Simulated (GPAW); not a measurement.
# 1T-ZrSSe monolayer in an electric field, part 2 of 2

Aim: the dipole that a field along the normal induces in 1T-ZrSSe monolayer.

GPAW 26.7.0; GPAW, PAW setups; layer in a repeated cell with vacuum, relaxation of atoms and in-plane cell (the session's first sound run).

So far. Step 5 (In a field): The dipole is now -0.0301 e Å, against 0.0031 in the run without a field. Step 8 (Field on): The dipole is now 0.0362 e Å, against 0.0031 in the run without a field.

### Step 9. Field on

Level of this step: GPAW, PAW setups; slab in vacuum (GPAW).

The input, run.py:

```python
import json
import numpy as np
from ase import Atoms
from gpaw import GPAW, PW
from gpaw.external import ConstantElectricField

slab = Atoms(
    ['Se', 'Zr', 'S'],
    positions=[
        [1.86835, 1.07870, 8.00000],
        [-0.00000, -0.00000, 9.63753],
        [0.00000, 2.15739, 11.02499]],
    cell=[[3.73671, 0.0, 0.0], [-1.86835, 3.23609, 0.0], [0.0, 0.0, 19.025]],
    pbc=[True, True, False])

slab.calc = GPAW(mode=PW(400), xc='PBE', kpts={'size': (9, 9, 1), 'gamma': True},
                 occupations={'name': 'fermi-dirac', 'width': 0.05}, nbands='160%',
                 convergence={'density': 1e-05}, maxiter=200,
                 poissonsolver={'dipolelayer': 'xy'},
                 external=ConstantElectricField(0.2, [0, 0, 1]),
                 symmetry={'tolerance': 1e-3}, txt='slab.txt')
result = {}
energy = slab.get_potential_energy()
fermi = slab.calc.get_fermi_level()
v = slab.calc.get_electrostatic_potential().mean((0, 1)) - fermi
n = slab.calc.get_pseudo_density().mean((0, 1))
L = slab.cell[2, 2]
z = np.arange(len(v)) * L / len(v)
low, high = slab.positions[:, 2].min(), slab.positions[:, 2].max()
below, above = np.interp([low - 5.8, high + 5.8], z, v)
slopes = [np.interp(x, z, np.gradient(v, z)) for x in (low - 5.8, high + 5.8)]
eps = np.array([[slab.calc.get_eigenvalues(k, s) for k in range(len(slab.calc.get_ibz_k_points()))]
                for s in range(slab.calc.get_number_of_spins())]) - fermi
top, bottom = eps[eps < 0].max(), eps[eps > 0].min()
dipole = slab.get_dipole_moment()[2]
print(f'energy {energy:.4f} eV, Fermi level {fermi:.4f} eV, dipole {dipole:.5f} e A')
print(f'potential 5.8 A off the faces, from the Fermi level: lower {below:.4f} eV, upper {above:.4f} eV')
print(f'slope of the potential there: lower {slopes[0]:.5f}, upper {slopes[1]:.5f} eV/A')
print(f'nearest levels on the mesh: {top:.4f} and {bottom:.4f} eV')
print('magnetic moment', round(slab.get_magnetic_moment(), 3))
result.update(energy=energy, fermi=fermi, dipole=dipole, below=below, above=above, slopes=slopes, edges=[top, bottom],
              z=z.tolist(), v=v.tolist(), n=n.tolist(), positions=slab.positions.tolist(),
              forces=slab.get_forces(apply_constraint=False).tolist(), moments=slab.get_magnetic_moments().tolist())
json.dump(result, open('result.json', 'w'))
```

Run with:

```bash
OMP_NUM_THREADS=1 OPENBLAS_NUM_THREADS=1 python run.py
```

The log of the run:

```text
energy -19.3240 eV, Fermi level -1.9674 eV, dipole 0.06934 e A
potential 5.8 A off the faces, from the Fermi level: lower 6.0551 eV, upper 5.0173 eV
slope of the potential there: lower -0.00005, upper 0.00001 eV/A
nearest levels on the mesh: -0.3515 and 0.4095 eV
magnetic moment 0.0
```

Run time: 3.5 min. Hardware: 1 thread of Arm Neoverse V1, shared host; peak memory 0.28 GiB.

The dipole is now 0.0693 e Å, against 0.0031 in the run without a field.

### Step 10. In a field

run.py: that of step 9 with these lines changed.

```diff
@@ -19,3 +19,3 @@
                  poissonsolver={'dipolelayer': 'xy'},
-                 external=ConstantElectricField(0.2, [0, 0, 1]),
+                 external=ConstantElectricField(0.3, [0, 0, 1]),
                  symmetry={'tolerance': 1e-3}, txt='slab.txt')
```

The log of the run:

```text
energy -19.3326 eV, Fermi level -1.9739 eV, dipole 0.10251 e A
potential 5.8 A off the faces, from the Fermi level: lower 6.3126 eV, upper 4.7782 eV
slope of the potential there: lower -0.00006, upper 0.00000 eV/A
nearest levels on the mesh: -0.3540 and 0.4120 eV
magnetic moment 0.0
```

Run time: 2.5 min. Hardware: 1 thread; peak memory 0.28 GiB.

The dipole is now 0.103 e Å, against 0.0031 in the run without a field.

### Step 11. The series

The members are put on one axis.

This step: induced dipole against applied field (GPAW 26.7.0).

Table of dipole along the normal by field:

```csv
field (V/Å),dipole along the normal (e·Å)
-0.200,-0.0632
-0.100,-0.0301
-0.050,-0.0135
0.000,0.00313
0.050,0.0196
0.100,0.0362
0.200,0.0693
0.300,0.103
```

### Step 12. A changed run

One more run, with changed settings.

This step: GPAW, PAW setups; slab in vacuum (GPAW 26.7.0).

run.py: that of step 10 with these lines changed.

```diff
@@ -4,3 +4,2 @@
 from gpaw import GPAW, PW
-from gpaw.external import ConstantElectricField
 
@@ -16,6 +15,5 @@
 slab.calc = GPAW(mode=PW(400), xc='PBE', kpts={'size': (9, 9, 1), 'gamma': True},
-                 occupations={'name': 'fermi-dirac', 'width': 0.05}, nbands='160%',
-                 convergence={'density': 1e-05}, maxiter=200,
+                 occupations={'name': 'fermi-dirac', 'width': 2.0}, nbands='160%',
+                 convergence={'density': 1e-05}, maxiter=75,
                  poissonsolver={'dipolelayer': 'xy'},
-                 external=ConstantElectricField(0.3, [0, 0, 1]),
                  symmetry={'tolerance': 1e-3}, txt='slab.txt')
```

The log of the run:

```text
energy -18.8425 eV, Fermi level -2.6036 eV, dipole -0.00335 e A
potential 5.8 A off the faces, from the Fermi level: lower 6.8457 eV, upper 6.9013 eV
slope of the potential there: lower -0.06071, upper 0.05399 eV/A
nearest levels on the mesh: -1.1779 and 0.6828 eV
magnetic moment 0.0
```

Wall time 2 min (1 thread); peak memory 0.19 GiB.

The run finished. A setting was moved off its sound value on purpose, so it serves as a test and not as the result.

The fault put into the input: a smearing of electronvolts (width = 2.0).

The two runs compared:

```csv
quantity,this run,sound run,difference
dipole along the normal (e·Å),-0.0033467,0.0031294,-0.00648
```

### Step 13. Summary of results

```
work function, upper and lower face (Fermi level placed in the gap by the smearing) : 5.498 and 5.544 eV
ionisation energy from the upper face (highest filled level on the mesh)            : 5.84 eV
electron affinity from the upper face (lowest empty Kohn-Sham level on the mesh)    : 5.09 eV
dipole along the normal                                                             : 0.00313 e Å
induced dipole per field                                                            : 0.331 e Å per V/Å
out-of-plane polarisability per area, α/(ε0 A)                                      : 4.96 Å
```

What this shows: The field induces 0.331 e Å per V/Å, a polarisable thickness α/(ε0 A) of 4.96 Å beside 3.02 Å between the outermost nuclei. A perfect conductor would give the distance between its two image planes; a dielectric of thickness t gives t(1 - 1/ε). The levels nearest the Fermi level on the mesh lie 0.751 eV apart, so the slab is gapped there: the smearing puts the Fermi level inside the gap, and from either face the ionisation energy is the work function plus 0.35 eV. Both are Kohn-Sham levels on the mesh, and semilocal gaps are too small, so the affinity tends to come out too large and the ionisation energy too small. The induced dipole is linear in the field over this range. The layer's cell and atoms come from the relaxation; spin-orbit coupling and temperature are left out.

[Logs are printed without paths, hosts, clocks, repeated set-up lines and the standing remarks that a program may print on its own settings, such as how far it seeks lower states.]

[Hosts, paths, dates, database ids (printed as entryN), source tags and the programs' standing remarks are cut or masked in the printed files.]
